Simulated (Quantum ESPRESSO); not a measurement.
# Gap and tunnelling decay at a withheld lattice constant: Li2O, antifluorite type

Method. Quantum ESPRESSO 7.5 (pw.x, pwcond.x with ikind = 0), PBE, GBRV ultrasoft, cubic crystals. κ is the slowest decay along [001] at mid-gap among three points across the current.

| a (Å) | gap on the mesh (eV) | κ (1/Å) |
| --- | --- | --- |
| 4.371 | 5.318 | 0.460 |
| 4.650 | 4.962 | 0.456 |
| 4.790 | 4.521 | 0.431 |
| 4.929 | 3.980 | 0.397 |

One more run was made and is withheld. What are gap and κ at a = 4.511 Å?

**Fit.** A line through the rows at 4.371 and 4.650 Å gives a gap of 5.318 + 0.502 × (4.962 − 5.318) = 5.14 eV and κ = 0.458 1/Å. The two-band model κ = 0.5123 √(m* E_g/4) needs m* = 0.606 at 4.371 Å; with that mass and the new gap, κ = 0.452 1/Å.

What the calculation gave: The gap is 5.141 eV and κ = 0.458 1/Å. The line misses the gap by −0.002 eV and κ by −0.0 %; the two-band estimate misses κ by −1.3 %.

Caveats: The structure type is imposed. Local and semilocal gaps and decay constants are too small; no spin-orbit coupling. For an indirect gap m* is a fitting number alone.

Measured cost of this study's runs, whether or not they are used above (PBE, Li2O, 6 atoms), all on 2 MPI ranks of Intel Xeon Platinum 8488C (Sapphire Rapids), shared host:

| program | run | k-mesh | cutoff | runs | wall time |
| --- | --- | --- | --- | --- | --- |
| Quantum ESPRESSO's pw.x | SCF | 8×8×6 | 40 Ry | 5 | 8.9 to 12 s each |
| Quantum ESPRESSO's pwcond.x | complex bands | – | – | 5 | 32 to 45 s each |

Each time is that of one step. Some steps read the files of earlier runs, which need not all be listed here.
